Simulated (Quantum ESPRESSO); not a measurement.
# 1T-SnS2, layer by layer, part 3 of 7

Wanted: polarisability and band edges of 1T-SnS2, layer by layer.

Quantum ESPRESSO 7.5; plane-wave DFT, PBE, GBRV ultrasoft pseudopotentials.

So far. Step 2 (Relaxing cell and ions, 1 layer):  The last row is no step: it is a fresh SCF in the final cell with a new plane-wave basis, +12 meV from the row before, a sign that the cell is biased by the basis (Pulay stress). Step 3 (SCF with pw.x, 1 layer: no field): The run needed 12 iterations to bring the estimated error under 1e-09 Ry; the largest force on any atom, held or free, is 0.08 eV/Å.

## (6) SCF with pw.x, 1 layer: field −0.1 V/Å

The field is reversed. With a mirror plane this checks symmetry and convergence alone; for a polar sheet it tests linearity.

Contents of n1.f2.in:

```
&control
  prefix = 'n1.f2'
  outdir = './out'
  pseudo_dir = './pseudo'
  calculation = 'scf'
  tprnfor = .true.
  tefield = .true.
  dipfield = .true.
/
&system
  ibrav = 0
  nat = 3
  ntyp = 2
  ecutwfc = 40
  ecutrho = 200
  occupations = 'smearing'
  smearing = 'fd'
  degauss = 0.004
  edir = 3
  emaxpos = 0.97
  eopreg = 0.04
  eamp = -0.00194469
  nbnd = 17
/
&electrons
  conv_thr = 1e-09
  mixing_beta = 0.4
  electron_maxstep = 120
  mixing_mode = 'plain'
  startingpot = 'file'
/
ATOMIC_SPECIES
  S   32.0600  s_pbe_v1.4.uspp.F.UPF
  Sn  118.7100  sn_pbe_v1.4.uspp.F.UPF
CELL_PARAMETERS angstrom
  3.64502380400000 0.00000000000000 0.00000000000000
  -1.82251190200000 3.15668321200000 0.00000000000000
  0.00000000000000 0.00000000000000 18.81516684300000
ATOMIC_POSITIONS crystal
  S   0.666666666700 0.333333333300 0.420791811200
  Sn  0.000000000000 0.000000000000 0.500000000000
  S   0.333333333300 0.666666666700 0.579208188800
K_POINTS automatic
  12 12 1 0 0 0
```

Command:

```sh
> cp -r out/n1.f0.save out/n1.f2.save
> OMP_NUM_THREADS=1 mpirun -n 4 pw.x -nk 4 -in n1.f2.in > n1.f2.out
```

The program printed:

```text
[banner, memory and clock lines left out]
Program PWSCF v.7.5 starts
[citation notice left out]

[...]
bravais-lattice index     =            0
     lattice parameter (alat)  =       6.8881  a.u.
     unit-cell volume          =    1460.9523 (a.u.)^3
     number of atoms/cell      =            3
     number of atomic types    =            2
     number of electrons       =        26.00
     number of Kohn-Sham states=           17
     kinetic-energy cutoff     =      40.0000  Ry
     charge density cutoff     =     200.0000  Ry
     scf convergence threshold =      1.0E-09
     mixing beta               =       0.4000
     number of iterations used =            8  plain     mixing
     Exchange-correlation=  SLA  PW   PBX  PBC
                           (   1   4   3   4   0   0   0)

[...]
PseudoPot. # 1 for S  read from file:
     ./pseudo/s_pbe_v1.4.uspp.F.UPF
     Pseudo is Ultrasoft + core correction, Zval =  6.0
     Generated by new atomic code, or converted to UPF format
     Using radial grid of  907 points,  6 beta functions with:
                l(1) =   0
                l(2) =   0
                l(3) =   1
                l(4) =   1
                l(5) =   2
                l(6) =   2
     Q(r) pseudized with  8 coefficients,  rinner =    1.300   1.300   1.300
                                                       1.300   1.300

     PseudoPot. # 2 for Sn read from file:
     ./pseudo/sn_pbe_v1.4.uspp.F.UPF
     Pseudo is Ultrasoft + core correction, Zval = 14.0
     Generated by new atomic code, or converted to UPF format
     Using radial grid of  891 points,  6 beta functions with:
                l(1) =   0
                l(2) =   0
                l(3) =   1
                l(4) =   1
                l(5) =   2
                l(6) =   2
     Q(r) pseudized with  8 coefficients,  rinner =    1.350   1.350   1.350
                                                       1.350   1.350

     atomic species   valence    mass     pseudopotential
     S                 6.00    32.06000     S ( 1.00)
     Sn               14.00   118.71000     Sn( 1.00)

     No symmetry found

[...]
number of k points=    74  Fermi-Dirac smearing, width (Ry)=  0.0040
[...]
Dense  grid:    69821 G-vectors     FFT dimensions: (  32,  32, 162)

     Smooth grid:    49847 G-vectors     FFT dimensions: (  27,  27, 144)

     The initial density is read from file :
     ./out/n1.f2.save/charge-density

     negative rho (up, down):  4.714E-05 0.000E+00

     Adding external electric field

     Computed dipole along edir(3) :
        Dipole               -0.0000 Ry au,         -0.0001 Debye
        Dipole field         -0.0000 Ry au,

        E field amplitude [Ha a.u.]: -1.9447E-03
        Potential amp.       -0.1327 Ry
        Total length         34.1333 bohr

     Starting wfcs are   17 randomized atomic wfcs

     per-process dynamical memory:    72.2 Mb

     Self-consistent Calculation

     iteration #  1     ecut=    40.00 Ry     beta= 0.40
     Davidson diagonalization with overlap
     c_bands:  1 eigenvalues not converged
     c_bands:  1 eigenvalues not converged
     c_bands:  1 eigenvalues not converged
     c_bands:  1 eigenvalues not converged
     c_bands:  1 eigenvalues not converged
     c_bands:  1 eigenvalues not converged
     c_bands:  2 eigenvalues not converged
     c_bands:  2 eigenvalues not converged
     c_bands:  2 eigenvalues not converged
     c_bands:  1 eigenvalues not converged
     ethr =  1.00E-05,  avg # of iterations = 18.8

     negative rho (up, down):  4.701E-05 0.000E+00

     Adding external electric field

     Computed dipole along edir(3) :
        Dipole               -0.1640 Ry au,         -0.4168 Debye
        Dipole field         -0.0014 Ry au,

        E field amplitude [Ha a.u.]: -1.9447E-03
        Potential amp.       -0.0365 Ry
        Total length         34.1333 bohr

     total energy              =    -207.51344598 Ry
     estimated scf accuracy    <       0.00590929 Ry

     iteration #  2     ecut=    40.00 Ry     beta= 0.40
[...]
negative rho (up, down):  4.700E-05 0.000E+00

[...]
Dipole               -0.0550 Ry au,         -0.1398 Debye
[...]
E field amplitude [Ha a.u.]: -1.9447E-03
[...]
total energy              =    -207.51319075 Ry
     estimated scf accuracy    <       0.03263602 Ry

     iteration #  3     ecut=    40.00 Ry     beta= 0.40
[...]
negative rho (up, down):  4.698E-05 0.000E+00

[...]
Dipole               -0.0536 Ry au,         -0.1361 Debye
[...]
E field amplitude [Ha a.u.]: -1.9447E-03
[...]
total energy              =    -207.51641239 Ry
     estimated scf accuracy    <       0.00004486 Ry

     iteration #  4     ecut=    40.00 Ry     beta= 0.40
[...]
negative rho (up, down):  4.703E-05 0.000E+00

[...]
Dipole               -0.0570 Ry au,         -0.1448 Debye
[...]
E field amplitude [Ha a.u.]: -1.9447E-03
[...]
total energy              =    -207.51647022 Ry
     estimated scf accuracy    <       0.00001245 Ry

     iteration #  5     ecut=    40.00 Ry     beta= 0.40
[...]
negative rho (up, down):  4.707E-05 0.000E+00

[...]
Dipole               -0.0574 Ry au,         -0.1459 Debye
[...]
E field amplitude [Ha a.u.]: -1.9447E-03
[...]
total energy              =    -207.51647186 Ry
     estimated scf accuracy    <       0.00000051 Ry

     iteration #  6     ecut=    40.00 Ry     beta= 0.40
[...]
negative rho (up, down):  4.709E-05 0.000E+00

[...]
Dipole               -0.0575 Ry au,         -0.1460 Debye
[...]
E field amplitude [Ha a.u.]: -1.9447E-03
[...]
total energy              =    -207.51647227 Ry
     estimated scf accuracy    <       0.00000023 Ry

     iteration #  7     ecut=    40.00 Ry     beta= 0.40
[...]
negative rho (up, down):  4.711E-05 0.000E+00

[...]
Dipole               -0.0576 Ry au,         -0.1465 Debye
[...]
E field amplitude [Ha a.u.]: -1.9447E-03
[...]
total energy              =    -207.51647227 Ry
     estimated scf accuracy    <       0.00000005 Ry

     iteration #  8     ecut=    40.00 Ry     beta= 0.40
[...]
negative rho (up, down):  4.711E-05 0.000E+00

[...]
Dipole               -0.0577 Ry au,         -0.1466 Debye
[...]
E field amplitude [Ha a.u.]: -1.9447E-03
[...]
total energy              =    -207.51647228 Ry
     estimated scf accuracy    <          2.4E-09 Ry

     iteration #  9     ecut=    40.00 Ry     beta= 0.40
[...]
negative rho (up, down):  4.711E-05 0.000E+00

[...]
Dipole               -0.0576 Ry au,         -0.1464 Debye
[...]
E field amplitude [Ha a.u.]: -1.9447E-03
[...]
End of self-consistent calculation

          k = 0.0000 0.0000 0.0000 (  6161 PWs)   bands (ev):

   -23.4351 -23.4351 -23.3902 -23.3647 -23.3647 -16.1215 -14.3773  -7.6183
    -3.5661  -3.0803  -3.0803  -2.7043  -2.7043  -0.1426   1.2822   2.8712
     2.8712

          k = 0.0000 0.0962 0.0000 (  6172 PWs)   bands (ev):

   -23.4389 -23.4305 -23.3870 -23.3680 -23.3648 -16.0441 -14.3195  -7.6304
    -3.6799  -3.5142  -3.3082  -3.0103  -2.6385   0.1546   1.6866   2.7034
     3.0421

[...]
the Fermi energy is    -1.8116 ev

!    total energy              =    -207.51647228 Ry
     estimated scf accuracy    <          6.4E-10 Ry
     smearing contrib. (-TS)   =      -0.00000001 Ry
     internal energy E=F+TS    =    -207.51647227 Ry

     The total energy is F=E-TS. E is the sum of the following terms:
     one-electron contribution =    -820.80203427 Ry
     hartree contribution      =     416.89233072 Ry
     xc contribution           =     -59.96211839 Ry
     ewald contribution        =     256.35554516 Ry
     electric field correction =      -0.00019549 Ry

     convergence has been achieved in   9 iterations

     negative rho (up, down):  4.711E-05 0.000E+00

     Forces acting on atoms (cartesian axes, Ry/au):

     atom    1 type  1   force =    -0.00000020    0.00000030   -0.00233770
     atom    2 type  2   force =     0.00000034   -0.00000073   -0.00136388
     atom    3 type  1   force =    -0.00000014    0.00000043    0.00370158

     Total force =     0.004585     Total SCF correction =     0.000077

[...]
```

Run time: 38 s. Hardware: 4 MPI ranks of Arm Neoverse V2, shared host; peak memory 0.45 GiB; 2.5 min of CPU time.

This step gave:

```
Fermi energy                         : -1.812 eV
dipole along the normal              : -0.03048 e·Å
valence top, on the run's zero       : -2.628 eV
conduction bottom, on the run's zero : -1.069 eV
```

## (7) Potential by pp.x, 1 layer

Contents of n1.f1.pot.in:

```
&inputpp
  prefix = 'n1.f1'
  outdir = './out'
  filplot = 'n1.f1.pot.dat'
  plot_num = 11
/
```

Command:

```sh
> OMP_NUM_THREADS=1 mpirun -n 4 pp.x -in n1.f1.pot.in > n1.f1.pot.out
```

It took 0.89 s on 4 MPI ranks; peak memory 0.1 GiB.

Read from the output:

| Item | Value |
| --- | --- |
| slope of the potential above | 0.1000 eV/Å |
| upper vacuum line continued to the top atoms, over the valence top | 6.638 eV |
| slope of the potential below | 0.09998 eV/Å |
| lower vacuum line continued to the bottom atoms, over the valence top | 6.819 eV |

The slope in the vacuum is 0.100 eV/Å for an applied 0.10 V/Å, as it should be.

(Part 3 of 7 ends here.)

[Logs are printed without paths, hosts, clocks, repeated set-up lines and the standing remarks that a program may print on its own settings, such as how far it seeks lower states.]

[Hosts, paths, dates, database ids (printed as entryN), source tags and the programs' standing remarks are cut or masked in the printed files.]

[Maps of the electrostatic potential energy from the unnamed code leave out the sawtooth potential of an applied field or a dipole correction, so their vacuum need not be flat; planar profiles and work functions include it.]
